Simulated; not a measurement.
## BaZnPF (P4/nmm): bands and screening cutoff converge together

Aim: vary empty bands and screening cutoff apart and together in G0W0 on BaZnPF (P4/nmm).

Calculated with an electronic-structure code; G0W0 on PBE, plane waves, PAW; PAW set soft_1.

## Step 1: Starting point

Symmetry: P4/nmm, No. 129, tetragonal system. Conventional cell: a = 4.156 Å, b = 4.156 Å, c = 9.457 Å, α = 90.00°, β = 90.00°, γ = 90.00°. Nearest to Ba lie 4 F at 2.62 Å and 4 P at 3.41 Å. Nearest to Zn lie 4 P at 2.51 Å. P has 4 Zn at 2.51 Å and 4 Ba at 3.41 Å nearest. Nearest to F lie 4 Ba at 2.62 Å. Farther neighbours and most contacts between anions are not listed.

Coordinates:

```cif
data_structure
_symmetry_space_group_name_H-M 'P 1'
_symmetry_Int_Tables_number 1
_cell_length_a 4.1563
_cell_length_b 4.1563
_cell_length_c 9.4574
_cell_angle_alpha 90.000
_cell_angle_beta 90.000
_cell_angle_gamma 90.000
_cell_volume 163.38
loop_
_atom_site_label
_atom_site_type_symbol
_atom_site_fract_x
_atom_site_fract_y
_atom_site_fract_z
_atom_site_occupancy
Ba1 Ba 0.50000 0.00000 0.33177 1
Ba2 Ba 0.00000 0.50000 0.66823 1
Zn3 Zn 0.50000 0.50000 0.00000 1
Zn4 Zn 0.00000 0.00000 0.00000 1
P5 P 0.00000 0.50000 0.14910 1
P6 P 0.50000 0.00000 0.85090 1
F7 F 0.50000 0.50000 0.50000 1
F8 F 0.00000 0.00000 0.50000 1
```

The cell and positions come from the Crystallography Open Database and are kept as given unless a step says otherwise. Spin-orbit coupling is left out unless a step names it.

## Step 2: 131 empty bands, screening to 50 eV

Now the one-shot GW correction: screening in the RPA, then the self-energy of the levels asked for. This step takes PAW set soft_1 files.

input.yaml

```yaml
crystal:
  lattice:
    - [4.15634, 0.0, 0.0]
    - [0.0, 4.15634, 0.0]
    - [0.0, 0.0, 9.45743]
  atoms:
    - { symbol: Ba, position: [0.5, 0.0, 0.33177] }
    - { symbol: Ba, position: [0.0, 0.5, 0.66823] }
    - { symbol: Zn, position: [0.5, 0.5, 0.0] }
    - { symbol: Zn, position: [0.0, 0.0, 0.0] }
    - { symbol: P, position: [0.0, 0.5, 0.1491] }
    - { symbol: P, position: [0.5, 0.0, 0.8509] }
    - { symbol: F, position: [0.5, 0.5, 0.5] }
    - { symbol: F, position: [0.0, 0.0, 0.5] }
kpoints:
  mp_grid: { grid: [4, 4, 2] }
hamiltonian:
  xc: pbe
  pseudopotentials: { kind: paw, paw: { folder: soft_1 } }
scf:
  occupations: { method: fixed }
gw:
  n_empty_bands: 131
  ecut_chi: 50
  qp_bands: [v2, c2]
  qp_kpoints: band_edges
  screening: { model: contour_deformation }
```

Command:

```
$ dft run input.yaml --threads 2 --pin off --max-ram 92160MiB --backend cuda --events-out ev --progress --plain --runs-dir out --devices 1 --max-vram 13GiB
```

Numbers of over 12 decimals in the logs are rounded to 6 here.

The log of the run:

```text
GPUs: using 1 of 1 available (devices: 1).
Engine: dft, x86_64-unknown-linux-gnu
Pseudopotentials: kind: paw
Pseudopotential: Ba, paw, valence charge 10, recommended cutoff 420 eV (normal), soft_1/Ba.paw
Pseudopotential: Zn, paw, valence charge 12, recommended cutoff 420 eV (normal), soft_1/Zn.paw
Pseudopotential: P, paw, valence charge 5, recommended cutoff 420 eV (normal), soft_1/P.paw
Pseudopotential: F, paw, valence charge 7, recommended cutoff 420 eV (normal), soft_1/F.paw
Functional definition: PBE
  parameter kappa = 0.804
  parameter beta = 0.066725
  exchange = pbe_x(kappa = kappa, mu = beta*pi^2/3)
  correlation = pbe_c(beta = beta)
device memory: the entry about to start is reckoned to put 1.4 GiB on a device that reports 44.0 GiB free (of which the cap on the GPU budget leaves the run 13.0 GiB)
GPU FFT provider: cuFFT
GPU libraries: cuBLAS 13.8.2, cuFFT 12.4.0, cuSOLVER 12.3.4
Crystal: 8 atoms, lattice volume = 163.379 Å³
Basis set: ecut = 420 eV, 3159 PW (Γ)
Bands: 42, of which v1, the nominal top of the filled ones, is band 34 counted from 1 (33 counted from 0)
Symmetry: 16 space group operations
Space group: P4/nmm (ITA 129), of the structure as read, at distance tolerance 5.5e-5 Å
k-points: 12 of 32
Non-local potential: Ba, projectors of the file, l = 0: 3, l = 1: 2, l = 2: 2, l = 3: 2
Non-local potential: Zn, projectors of the file, l = 0: 2, l = 1: 2, l = 2: 3, l = 3: 1
Non-local potential: P, projectors of the file, l = 0: 2, l = 1: 2, l = 2: 1
Non-local potential: F, projectors of the file, l = 0: 2, l = 1: 2, l = 2: 1
PAW form: soft (Blöchl's): semilocal exchange-correlation on the pseudo side does not see the compensation charge
PAW one-centre angular grid: Ba, 194 points (default); XC on 64 Gauss nodes
PAW one-centre angular grid: Zn, 590 points (default); XC on 64 Gauss nodes
PAW one-centre angular grid: P, 110 points (default); XC on 64 Gauss nodes
PAW one-centre angular grid: F, 110 points (default); XC on 64 Gauss nodes
Initial density: superposition of atomic densities (chi_scale 0.1, normalization cell, long waves 94 % of neutral atoms (reshape's long-wave potential 1.94 eV rms, cloud 3.22 Å wide))
Initial wavefunctions: pseudopotential atomic-orbital guess
GPU buffer pool allocated for 57600 grid points (all kernels)
GPU transforms: local potential and band sums: pruned to the plane-wave sphere, on 27×27×64
Functional: x = pbe(κ = 0.804, μ = 0.219515), c = pbe(β = 0.066725)
SCF iter   1: F=—  HF=-21730.007393 eV  |F-HF|=—  |Δ(HF+E_count)|=         —  Δρ=4.95e-1  dr2=1.13e3  ethr=3.10e-3  ⟨swp⟩=5.9  Hψ=2268  notcnv=0  defer=62
preconditioner: auto → Resta (q_TF=auto, 2.357 Å⁻¹)  ε∞=5.1  [insulator: Δε(μ)=0.047 eV  Ē_g=11.546 eV  n_scr=38 (ndim 8)  ℏωp=23.2 eV  f_vac=0.000  ε∞_Penn≈5.1]
SCF iter   2: F=—  HF=-21748.906903 eV  |F-HF|=—  |Δ(HF+E_count)|=    1.89e1  Δρ=4.05e-1  dr2=5.51e2  ethr=3.10e-3  ⟨swp⟩=8.7  Hψ=3853  notcnv=0  defer=59
SCF iter   3: F=—  HF=-21687.203526 eV  |F-HF|=—  |Δ(HF+E_count)|=    6.17e1  Δρ=1.74e-1  dr2=3.79e1  ethr=3.10e-3  ⟨swp⟩=6.3  Hψ=2124  notcnv=0  defer=61
SCF iter   4: F=—  HF=-21679.424907 eV  |F-HF|=—  |Δ(HF+E_count)|=    7.78e0  Δρ=9.70e-2  dr2=1.57e1  ethr=3.10e-3  ⟨swp⟩=3.5  Hψ=1126  notcnv=0  defer=65
SCF iter   5: F=—  HF=-21675.524377 eV  |F-HF|=—  |Δ(HF+E_count)|=    3.90e0  Δρ=1.84e-2  dr2=1.43e0  ethr=3.10e-3  ⟨swp⟩=4.0  Hψ=1270  notcnv=0  defer=61
SCF iter   6: F=—  HF=-21675.466736 eV  |F-HF|=—  |Δ(HF+E_count)|=   5.76e-2  Δρ=1.87e-2  dr2=1.31e0  ethr=2.10e-3  ⟨swp⟩=2.7  Hψ=855  notcnv=0  defer=65
SCF iter   7: F=—  HF=-21675.229168 eV  |F-HF|=—  |Δ(HF+E_count)|=   2.38e-1  Δρ=7.75e-3  dr2=2.61e-1  ethr=1.92e-3  ⟨swp⟩=3.0  Hψ=702  notcnv=0  defer=70
SCF iter   8: F=—  HF=-21675.181220 eV  |F-HF|=—  |Δ(HF+E_count)|=   4.79e-2  Δρ=3.53e-3  dr2=6.60e-2  ethr=3.84e-4  ⟨swp⟩=2.8  Hψ=743  notcnv=0  defer=72
[...]
device memory: the entry about to start is reckoned to put 2.8 GiB on a device that reports 44.2 GiB free (of which the cap on the GPU budget leaves the run 13.0 GiB)
NSCF: frozen V_eff on 12 k-points
G₀W₀ screening: q 1/12
[... further progress lines ...]
SCF converged after 14 iterations
Free energy (F): -21675.163090 eV
Harris-Foulkes:  -21675.163090 eV  (|F-HF|=8.66e-8)
Internal energy: -21675.163090 eV  (E = F + TS)
E sigma→0 (E₀):  -21675.163090 eV
Fermi energy:    8.492344 eV
--- Per-component energies (eV) ---
  E_band       = -39.176458
  E_kinetic    = 1147.524045
  E_local      = -6444.984110  (includes V_loc(G=0)·N_el)
  E_nonlocal   = 2063.862890
  E_hartree    = 2479.308278
  E_xc         = -855.529437
  E_vxc        = -681.095643  (∫ρ·V_xc dr)
  E_paw        = -15711.288806  (= ΣΔE_a)
  E_vpaw       = -1083.114505  (= ΣTr[D̂ρ^β])
  E_aug_tail   = 0.000847  (compensation charges beyond the density's cutoff)
  E_ewald      = -4354.056797
  E_smearing   = -0.000000  (= −TS)
  E_closure    = 0.000000  (closes the sum)
  Σ components = -21675.163090   (vs F -21675.163090, Δ=0.00e0)
--- Band table (eV; the first three rows and the last of 12) ---
  k-point 0: bands = [... 30 lower, 6.3017, 7.9497, 8.4923, 8.4923, 8.9169, 10.1166, 10.7925, 10.9150, ... 4 higher]
  k-point 1: bands = [... 30 lower, 6.3001, 7.6929, 8.4865, 8.4865, 9.0222, 10.2518, 10.3402, 11.4957, ... 4 higher]
  k-point 2: bands = [... 30 lower, 6.7118, 7.2571, 7.9723, 8.2658, 9.9655, 11.0607, 11.2548, 11.9465, ... 4 higher]
  k-point 11: bands = [... 30 lower, 6.0887, 6.0887, 6.1002, 6.1002, 11.1967, 11.1967, 11.7670, 11.7670, ... 4 higher]
--- G₀W₀: contour deformation, 7 samples at zero and on the imaginary axis and 2 off it, 32 q-points, 131 empty bands' worth ---
  eigenvalues of the whole cell's RPA ε∞ on this k-mesh (on a slab, of 1 + 4πα/V) = 4.5188, 10.0910, 10.0910; static W/v taken at q = 0 is 0.116159
  bands read: the sum over 165 bands ends inside a degenerate multiplet in 7 slots, whose members it reads at an even weight; the widest, k=1: bands 165 to 166 (counted from 1) at 1/2 each
  gw.qp_kpoints: band_edges: 8 of 12 stored k-points solved, in 1 pass; an edge of the gap read off the rows below is read off those points alone
    valence top: of the k-points left out ik 7 came nearest to being solved in a further pass, in band 34 (counted from 1, as in the quasiparticle table): it holds the edge there only if its correction is more favourable than any solved in that band by at least 0.807 eV; those differ by 0.067 eV
    conduction bottom: of the k-points left out ik 8 came nearest to being solved in a further pass, in band 36 (counted from 1, as in the quasiparticle table): it holds the edge there only if its correction is more favourable than any solved in that band by at least 1.937 eV; those differ by 0.352 eV
    ik  band        ε_KS         Σx   Σc(E_QP)       V_xc       Z   E_QP_lin       E_QP  E_QP is
     0    33      8.4923   -18.1331     1.8295   -16.0471  0.7600     8.2348     8.2358  root
     0    34      8.4923   -18.1331     1.8295   -16.0471  0.7600     8.2348     8.2358  root
     0    35      8.9169    -9.2376    -3.2096   -13.1019  0.7834     9.5773     9.5716  root
     0    36     10.1166    -8.7832    -3.3947   -12.5042  0.7874    10.4447    10.4430  root
     1    33      8.4865   -18.0946     1.8256   -16.0131  0.7599     8.2296     8.2305  root
     1    34      8.4865   -18.0946     1.8256   -16.0131  0.7599     8.2296     8.2305  root
     1    35      9.0222    -9.6648    -3.1910   -13.5411  0.7815     9.7138     9.7074  root
     1    36     10.2518    -8.3638    -3.5025   -12.2218  0.7863    10.6095    10.6073  root
     2    33      7.9723   -16.7989     1.9113   -14.5905  0.7562     7.6738     7.6752  root
     2    34      8.2658   -17.8492     1.8765   -15.7119  0.7586     8.0039     8.0050  root
     2    35      9.9655    -8.6408    -3.4200   -12.6309  0.7844    10.5411    10.5355  root
     2    36     11.0607    -8.1255    -3.6844   -12.4753  0.7768    11.7332    11.7261  root
     3    33      7.9942   -16.8671     1.8961   -14.6695  0.7564     7.6911     7.6926  root
     3    34      8.2448   -17.7213     1.8603   -15.5993  0.7585     7.9820     7.9831  root
[...]
10    36     11.0602    -9.1151    -3.4005   -12.9788  0.7854    11.5269    11.5233  root
    11    33      6.1002   -15.6355     2.4457   -12.8748  0.7333     5.7818     5.7853  root
    11    34      6.1002   -15.6355     2.4457   -12.8748  0.7333     5.7818     5.7853  root
    11    35     11.1967    -8.4219    -3.5586   -12.4214  0.7842    11.6410    11.6375  root
    11    36     11.1967    -8.4219    -3.5586   -12.4214  0.7842    11.6410    11.6375  root
```

Wall time 16 s (1 × NVIDIA H100 80GB HBM3 (shared by 6 runs) with 2 threads of AMD EPYC 7R13 (Zen 3), shared host); peak memory 1.2 GiB.

Reading the cycles: dr2 is the Hartree energy of the density residual (eV), the measure of convergence; HF is the Harris–Foulkes estimate of the energy, which meets the free energy F at convergence.

Numbers from this step:

- bands summed: 165
- RPA ε∞ on this mesh (eigenvalues): 4.519, 10.09, 10.09
- plane waves in the screening matrix: 135
- q-points in the mesh: 32
- G0W0 gap on the mesh: 1.336 eV
- k of the valence top: 0, 0, 0
- k of the conduction bottom: 0, 0, 0
- starting gap on the mesh: 0.4246 eV
- Z at the valence top: 0.7600
- Z at the conduction bottom: 0.7834
- least direct G0W0 gap on the computed points: 1.336 eV

The gap on the mesh goes from 0.42 eV to 1.34 eV, a correction of +0.91 eV. Between the two edge states, bare exchange in place of the xc potential would open the gap by 5.95 eV, and correlation takes back 5.04 eV.

## Step 3: 681 empty bands, screening to 50 eV

input.yaml, as its differences from that of step 2:

```diff
@@ -22,3 +22,3 @@
 gw:
-  n_empty_bands: 131
+  n_empty_bands: 681
   ecut_chi: 50
```

The log of the run:

```text
GPUs: using 1 of 1 available (devices: 1).
[...]
GPU FFT provider: cuFFT
GPU libraries: cuBLAS 13.8.2, cuFFT 12.4.0, cuSOLVER 12.3.4
Crystal: 8 atoms, lattice volume = 163.379 Å³
Basis set: ecut = 420 eV, 3159 PW (Γ)
Bands: 42, of which v1, the nominal top of the filled ones, is band 34 counted from 1 (33 counted from 0)
Symmetry: 16 space group operations
[...]
k-points: 12 of 32
[...]
1    36     10.2518    -8.3638    -3.7421   -12.2218  0.7863    10.3678    10.3676  root
[...]
11    33      6.1002   -15.6355     2.2672   -12.8748  0.7335     5.5988     5.6068  root
    11    34      6.1002   -15.6355     2.2672   -12.8748  0.7335     5.5988     5.6068  root
    11    35     11.1967    -8.4219    -3.8047   -12.4214  0.7839    11.3921    11.3914  root
    11    36     11.1967    -8.4219    -3.8047   -12.4214  0.7839    11.3921    11.3914  root
[key lines of the parts left out:]
SCF converged after 14 iterations
Free energy (F): -21675.163090 eV
Fermi energy:    8.492344 eV
```

Run time: 33 s. Hardware: 1 × NVIDIA H100 80GB HBM3 (shared by 6 runs) with 2 threads; peak memory 1.9 GiB.

Numbers from this step:

* bands summed: 715
* RPA ε∞ on this mesh (eigenvalues): 4.537, 10.15, 10.15
* plane waves in the screening matrix: 135
* G0W0 gap on the mesh: 1.236 eV
* k of the valence top: 0, 0, 0
* k of the conduction bottom: 0, 0, 0
* starting gap on the mesh: 0.4246 eV
* least direct G0W0 gap on the computed points: 1.236 eV

Against the run with 4×4×2 mesh, 131 empty bands, screening to 50 eV, PAW set soft_1 files, the gap moves by −0.10 eV.

## Step 4: 370 empty bands, screening to 100 eV

Another rung: the empty bands reach about as high as the screening cutoff, so the two stay in balance.

input.yaml, as its differences from that of step 3:

```diff
@@ -22,4 +22,4 @@
 gw:
-  n_empty_bands: 681
-  ecut_chi: 50
+  n_empty_bands: 370
+  ecut_chi: 100
   qp_bands: [v2, c2]
```

The log of the run:

```text
GPUs: using 1 of 1 available (devices: 1).
[...]
GPU FFT provider: cuFFT
GPU libraries: cuBLAS 13.8.2, cuFFT 12.4.0, cuSOLVER 12.3.4
Crystal: 8 atoms, lattice volume = 163.379 Å³
Basis set: ecut = 420 eV, 3159 PW (Γ)
Bands: 42, of which v1, the nominal top of the filled ones, is band 34 counted from 1 (33 counted from 0)
Symmetry: 16 space group operations
[...]
k-points: 12 of 32
[...]
1    36     10.2518    -8.3638    -3.6819   -12.2218  0.7845    10.4284    10.4279  root
[...]
11    33      6.1002   -15.6355     2.1792   -12.8748  0.7297     5.5076     5.5188  root
    11    34      6.1002   -15.6355     2.1792   -12.8748  0.7297     5.5076     5.5188  root
    11    35     11.1967    -8.4219    -3.7696   -12.4214  0.7817    11.4274    11.4266  root
    11    36     11.1967    -8.4219    -3.7696   -12.4214  0.7817    11.4274    11.4266  root
[key lines of the parts left out:]
SCF converged after 14 iterations
Free energy (F): -21675.163090 eV
Fermi energy:    8.492344 eV
```

Wall time 36 s (1 × NVIDIA H100 80GB HBM3 (shared by 6 runs) with 2 threads); peak memory 1.7 GiB.

The G0W0 gap on the mesh is 1.299 eV.

## Step 5: 1927 empty bands, screening to 100 eV

input.yaml, as its differences from that of step 4:

```diff
@@ -22,3 +22,3 @@
 gw:
-  n_empty_bands: 370
+  n_empty_bands: 1927
   ecut_chi: 100
```

The log of the run:

```text
GPUs: using 1 of 1 available (devices: 1).
[...]
GPU FFT provider: cuFFT
GPU libraries: cuBLAS 13.8.2, cuFFT 12.4.0, cuSOLVER 12.3.4
Crystal: 8 atoms, lattice volume = 163.379 Å³
Basis set: ecut = 420 eV, 3159 PW (Γ)
Bands: 42, of which v1, the nominal top of the filled ones, is band 34 counted from 1 (33 counted from 0)
Symmetry: 16 space group operations
[...]
k-points: 12 of 32
[...]
1    36     10.2518    -8.3638    -3.7644   -12.2218  0.7844    10.3455    10.3454  root
[...]
11    33      6.1002   -15.6355     2.1049   -12.8748  0.7298     5.4305     5.4446  root
    11    34      6.1002   -15.6355     2.1049   -12.8748  0.7298     5.4305     5.4446  root
    11    35     11.1967    -8.4219    -3.8547   -12.4214  0.7817    11.3418    11.3415  root
    11    36     11.1967    -8.4219    -3.8547   -12.4214  0.7817    11.3418    11.3415  root
[key lines of the parts left out:]
SCF converged after 14 iterations
Free energy (F): -21675.163090 eV
Fermi energy:    8.492344 eV
```

Run time: 2.9 min. Hardware: 1 × NVIDIA H100 80GB HBM3 (shared by 6 runs) with 2 threads; peak memory 4.7 GiB; 5 min of CPU time.

The G0W0 gap on the mesh is 1.273 eV.

## Step 6: 131 empty bands, screening to 150 eV

input.yaml, as its differences from that of step 5:

```diff
@@ -22,4 +22,4 @@
 gw:
-  n_empty_bands: 1927
-  ecut_chi: 100
+  n_empty_bands: 131
+  ecut_chi: 150
   qp_bands: [v2, c2]
```

The log of the run:

```text
GPUs: using 1 of 1 available (devices: 1).
[...]
GPU FFT provider: cuFFT
GPU libraries: cuBLAS 13.8.2, cuFFT 12.4.0, cuSOLVER 12.3.4
Crystal: 8 atoms, lattice volume = 163.379 Å³
Basis set: ecut = 420 eV, 3159 PW (Γ)
Bands: 42, of which v1, the nominal top of the filled ones, is band 34 counted from 1 (33 counted from 0)
Symmetry: 16 space group operations
[...]
k-points: 12 of 32
[...]
1    36     10.2518    -8.3638    -3.4084   -12.2218  0.7842    10.7049    10.7014  root
[...]
11    33      6.1002   -15.6355     2.4368   -12.8748  0.7299     5.7728     5.7765  root
    11    34      6.1002   -15.6355     2.4368   -12.8748  0.7299     5.7728     5.7765  root
    11    35     11.1967    -8.4219    -3.4893   -12.4214  0.7818    11.7116    11.7069  root
    11    36     11.1967    -8.4219    -3.4893   -12.4214  0.7818    11.7116    11.7069  root
[key lines of the parts left out:]
SCF converged after 14 iterations
Free energy (F): -21675.163090 eV
Fermi energy:    8.492344 eV
```

Run time: 13 s. Hardware: 1 × NVIDIA H100 80GB HBM3 (shared by 6 runs) with 2 threads; peak memory 2.2 GiB.

The G0W0 gap on the mesh is 1.362 eV.

## Step 7: 681 empty bands, screening to 150 eV

input.yaml, as its differences from that of step 6:

```diff
@@ -22,3 +22,3 @@
 gw:
-  n_empty_bands: 131
+  n_empty_bands: 681
   ecut_chi: 150
```

The log of the run:

```text
GPUs: using 1 of 1 available (devices: 1).
[...]
GPU FFT provider: cuFFT
GPU libraries: cuBLAS 13.8.2, cuFFT 12.4.0, cuSOLVER 12.3.4
Crystal: 8 atoms, lattice volume = 163.379 Å³
Basis set: ecut = 420 eV, 3159 PW (Γ)
Bands: 42, of which v1, the nominal top of the filled ones, is band 34 counted from 1 (33 counted from 0)
Symmetry: 16 space group operations
[...]
k-points: 12 of 32
[...]
1    36     10.2518    -8.3638    -3.7402   -12.2218  0.7839    10.3698    10.3696  root
[...]
11    33      6.1002   -15.6355     2.0829   -12.8748  0.7292     5.4073     5.4226  root
    11    34      6.1002   -15.6355     2.0829   -12.8748  0.7292     5.4073     5.4226  root
    11    35     11.1967    -8.4219    -3.8399   -12.4214  0.7811    11.3567    11.3562  root
    11    36     11.1967    -8.4219    -3.8399   -12.4214  0.7811    11.3567    11.3562  root
[key lines of the parts left out:]
SCF converged after 14 iterations
Free energy (F): -21675.163090 eV
Fermi energy:    8.492344 eV
```

Run time: 45 s. Hardware: 1 × NVIDIA H100 80GB HBM3 (shared by 6 runs) with 2 threads; peak memory 2.7 GiB.

The G0W0 gap on the mesh is 1.314 eV.

[end of part 1 of 2]

[Paths, hosts, dates, memory and timing lines, banners, echoed tables and standing remarks are left out of the program output.]

[Logs are printed without paths, hosts, clocks, repeated set-up lines and the standing remarks that a program may print on its own settings, such as how far it seeks lower states.]

[Runs of the session that timed out or met a known fault of the program may be left out.]

[Cells called generated may have been cut or substituted from an entry of the Crystallography Open Database or the Materials Project.]

[Hosts, paths, dates, database ids (printed as entryN), source tags and the programs' standing remarks are cut or masked in the printed files.]
